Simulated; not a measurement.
# TeMoS (2H monolayer (Janus)): band edges against the vacuum level, part 2 of 2

How far do hybrids and GW move each band edge of TeMoS (2H monolayer (Janus)) on an absolute scale?

Density functionals and G0W0, plane waves, PAW, Coulomb interaction cut off across the vacuum. Known limits of the many-body steps: not at the basis limit; coarse mesh for a sheet; no spin-orbit coupling.

So far. Step 3 (HSE06, 6×6×1 mesh): The gap stands +0.46 eV against PBE. Step 4 (PBE0, 6×6×1 mesh): The gap stands +1.13 eV against PBE.

### Step 5. G0W0@PBE, 144 bands, 9×9×1 mesh

Now the one-shot GW correction: screening in the RPA, then the self-energy of the levels asked for.

This step: G0W0 on PBE, plane waves, PAW.

File input.yaml:

```yaml
crystal:
  lattice:
    - [3.3671754282, 0.0, 0.0]
    - [-1.6835877141, 2.9160594598, 0.0]
    - [0.0, 0.0, 30.0]
  atoms:
    - { symbol: Mo, position: [0.3333333333, 0.6666666667, 0.5072013274] }
    - { symbol: S, position: [0.6666666667, 0.3333333333, 0.5562519844] }
    - { symbol: Te, position: [0.6666666667, 0.3333333333, 0.4437480156] }
  periodic: [true, true, false]
kpoints:
  mp_grid: { grid: [9, 9, 1] }
hamiltonian:
  xc: pbe
scf:
  occupations: { method: fixed }
gw:
  n_empty_bands: 126
  ecut_chi: 33.0
  qp_bands: [v2, c2]
  qp_kpoints: band_edges
  screening: { model: contour_deformation }
```

Started as:

```bash
dft run input.yaml --threads 3 --pin off --max-ram 92160MiB --backend cuda --events-out ev --progress --plain --runs-dir out --devices 1 --max-vram 13GiB
```

Numbers of over 12 decimals in the logs are rounded to 6 here.

The program printed:

```text
GPUs: using 1 of 1 available (devices: 1).
[...]
GPU FFT provider: cuFFT
GPU libraries: cuBLAS 13.8.2, cuFFT 12.4.0, cuSOLVER 12.3.4
Crystal: 3 atoms, lattice volume = 294.567 Å³
Basis set: ecut = 420 eV, 5825 PW (Γ)
Bands: 22, of which v1, the nominal top of the filled ones, is band 18 counted from 1 (17 counted from 0)
Symmetry: 6 space group operations
[...]
k-points: 12 of 81 (time reversal used)
[...]
1    20     -2.6034   -14.0078    -3.5915   -18.6158  0.6941    -1.5273    -1.5869  root
[...]
11    17     -7.2280   -18.9188     2.6307   -16.4612  0.6943    -7.0556    -7.0548  root
    11    18     -5.5134   -18.3133     0.7313   -18.0757  0.7109    -5.0252    -5.0198  root
    11    19     -4.1117   -15.7072    -3.1576   -19.9677  0.7048    -2.9560    -3.0087  root
    11    20     -3.0355   -13.3605    -3.5648   -17.9333  0.7122    -1.9743    -2.0274  root
[key lines of the parts left out:]
SCF converged after 8 iterations
Free energy (F): -12839.569669 eV
Fermi energy:    -5.111314 eV
```

Run time: 33 s. Hardware: 1 × NVIDIA H100 80GB HBM3 (shared by 6 runs) with 3 threads of AMD EPYC 7R13 (Zen 3), shared host; peak memory 1.3 GiB; 43 s of CPU time.

Numbers from this step:

| Property | Result |
| --- | --- |
| bands summed | 144 |
| plane waves in the screening matrix | 143 |
| G0W0 gap on the mesh | 1.749 eV |
| k of the valence top | 0, 0, 0 |
| k of the conduction bottom | 0.3333, 0.3333, 0 |
| starting gap on the mesh | 0.9997 eV |
| least direct G0W0 gap on the computed points | 2.011 eV |

The gap on the mesh goes from 1.00 eV to 1.75 eV, a correction of +0.75 eV. Between the two edge states, bare exchange in place of the xc potential would open the gap by 5.10 eV, and correlation takes back 4.35 eV.

### Step 6. G0W0@PBE, 376 bands, 9×9×1 mesh

Bands and screening cutoff are moved together, since each hides the error of the other.

Edit input.yaml of step 5 so:

```diff
@@ -17,4 +17,4 @@
 gw:
-  n_empty_bands: 126
-  ecut_chi: 33.0
+  n_empty_bands: 358
+  ecut_chi: 66.0
   qp_bands: [v2, c2]
```

The program printed:

```text
GPUs: using 1 of 1 available (devices: 1).
[...]
GPU FFT provider: cuFFT
GPU libraries: cuBLAS 13.8.2, cuFFT 12.4.0, cuSOLVER 12.3.4
Crystal: 3 atoms, lattice volume = 294.567 Å³
Basis set: ecut = 420 eV, 5825 PW (Γ)
Bands: 22, of which v1, the nominal top of the filled ones, is band 18 counted from 1 (17 counted from 0)
Symmetry: 6 space group operations
[...]
k-points: 12 of 81 (time reversal used)
[...]
1    20     -2.6034   -14.0078    -3.9577   -18.6158  0.6837    -1.9309    -1.9531  root
[...]
11    17     -7.2280   -18.9188     2.3006   -16.4612  0.6887    -7.3858    -7.3849  root
    11    18     -5.5134   -18.3133     0.3486   -18.0757  0.7026    -5.4028    -5.4025  root
    11    19     -4.1117   -15.7072    -3.5465   -19.9677  0.6948    -3.3781    -3.3976  root
    11    20     -3.0355   -13.3605    -3.9165   -17.9333  0.7038    -2.3575    -2.3792  root
[key lines of the parts left out:]
SCF converged after 8 iterations
Free energy (F): -12839.569669 eV
Fermi energy:    -5.111314 eV
```

Wall time 71 s (1 × NVIDIA H100 80GB HBM3 (shared by 6 runs) with 3 threads); peak memory 1.9 GiB; 1.9 min of CPU time.

Numbers from this step:

| Item | Value |
| --- | --- |
| bands summed | 376 |
| plane waves in the screening matrix | 351 |
| G0W0 gap on the mesh | 1.712 eV |
| k of the valence top | 0, 0, 0 |
| k of the conduction bottom | 0.3333, 0.3333, 0 |
| starting gap on the mesh | 0.9997 eV |
| least direct G0W0 gap on the computed points | 2.005 eV |

Against the run with 9×9×1 mesh, 126 empty bands, screening to 33 eV, the gap moves by −0.04 eV.

### Step 7. G0W0@PBE, 789 bands, 9×9×1 mesh

Edit input.yaml of step 6 so:

```diff
@@ -16,5 +16,6 @@
   occupations: { method: fixed }
+  convergence: { dr2_threshold: 1.0e-10 }
 gw:
-  n_empty_bands: 358
-  ecut_chi: 66.0
+  n_empty_bands: 771
+  ecut_chi: 110.0
   qp_bands: [v2, c2]
```

The program printed:

```text
GPUs: using 1 of 1 available (devices: 1).
[...]
GPU FFT provider: cuFFT
GPU libraries: cuBLAS 13.8.2, cuFFT 12.4.0, cuSOLVER 12.3.4
Crystal: 3 atoms, lattice volume = 294.567 Å³
Basis set: ecut = 420 eV, 5825 PW (Γ)
Bands: 22, of which v1, the nominal top of the filled ones, is band 18 counted from 1 (17 counted from 0)
Symmetry: 6 space group operations
[...]
k-points: 12 of 81 (time reversal used)
[...]
1    20     -2.6033   -14.0078    -4.1738   -18.6158  0.6787    -2.1597    -2.1690  root
[...]
11    17     -7.2278   -18.9188     2.0797   -16.4612  0.6879    -7.6131    -7.6056  root
    11    18     -5.5133   -18.3133     0.1500   -18.0757  0.6988    -5.6011    -5.6009  root
    11    19     -4.1115   -15.7072    -3.7430   -19.9678  0.6891    -3.5846    -3.5939  root
    11    20     -3.0353   -13.3605    -4.0949   -17.9333  0.7004    -2.5467    -2.5575  root
[key lines of the parts left out:]
SCF converged after 11 iterations
Free energy (F): -12839.569669 eV
Fermi energy:    -5.111168 eV
```

The job ended after 5.1 min (1 × NVIDIA H100 80GB HBM3 (shared by 6 runs) with 3 threads; peak memory 3.4 GiB; 8.6 min of CPU time).

This step gave:

```
bands summed                                 : 789
plane waves in the screening matrix          : 741
G0W0 gap on the mesh                         : 1.718 eV
k of the valence top                         : 0, 0, 0
k of the conduction bottom                   : 0.3333, 0.3333, 0
starting gap on the mesh                     : 0.9997 eV
least direct G0W0 gap on the computed points : 2.007 eV
```

Against the run with 9×9×1 mesh, 358 empty bands, screening to 66 eV, the gap moves by +0.006 eV.

### Step 8. Edges on one scale

Energies in eV below the vacuum level of the top face. Times are wall times on 1 × NVIDIA H100 80GB HBM3 (shared by 6 runs) with 3 threads of AMD EPYC 7R13 (Zen 3), shared host, good to a factor of about two.

| level | mesh | ionisation potential | electron affinity | difference | time |
| --- | --- | --- | --- | --- | --- |
| PBE | 6×6×1 | 5.85 | 4.85 | 1.00 | 10 s |
| HSE06 | 6×6×1 | 6.31 | 4.86 | 1.46 | 39 s |
| PBE0 | 6×6×1 | 6.68 | 4.54 | 2.13 | 35 s |
| G0W0@PBE, 144 bands | 9×9×1 | 5.50 | 3.75 | 1.75 | 33 s |
| G0W0@PBE, 376 bands | 9×9×1 | 5.85 | 4.13 | 1.71 | 71 s |
| G0W0@PBE, 789 bands | 9×9×1 | 6.05 | 4.33 | 1.72 | 5.1 min |

### Step 9. Outcome

| Quantity | Value |
| --- | --- |
| PBE | IP 5.85 eV, EA 4.85 eV |
| HSE06 | IP 6.31 eV, EA 4.86 eV |
| PBE0 | IP 6.68 eV, EA 4.54 eV |
| G0W0@PBE, 789 bands (short of the band limit) | IP 6.05 eV, EA 4.33 eV |
| estimated G0W0 limit | IP 6.23 eV, EA 4.51 eV |
| known limits | not at the basis limit; coarse mesh for a sheet; no spin-orbit coupling |

From 144 to 789 bands the ionisation potential grows by +0.55 eV while the gap changes by −0.03 eV. A line in one over the bands estimates limits of 6.23 eV and 4.51 eV; the pair below gives 6.07 eV for the first, so the estimate is still climbing and is likely low. Against PBE, G0W0 at that limit moves the valence edge by −0.39 eV and the conduction edge by +0.34 eV. The sheet has a dipole: the vacuum levels of its two faces differ (by 1.47 eV in one of the runs), so the bottom face's values shift. Absolute G0W0 levels, the valence edge above all, usually converge more slowly with bands than the gap, and all values hold for this one mesh. The mesh in the plane is coarse for a sheet; gap and any exciton binding can still move on denser ones. The many-body steps are scalar-relativistic: spin-orbit coupling is not in them.

[Paths, hosts, dates, memory and timing lines, banners, echoed tables and standing remarks are left out of the program output.]

[Logs are printed without paths, hosts, clocks, repeated set-up lines and the standing remarks that a program may print on its own settings, such as how far it seeks lower states.]

[Runs of the session that timed out or met a known fault of the program may be left out.]

[Cells called generated may have been cut or substituted from an entry of the Crystallography Open Database or the Materials Project.]

[Hosts, paths, dates, database ids (printed as entryN), source tags and the programs' standing remarks are cut or masked in the printed files.]
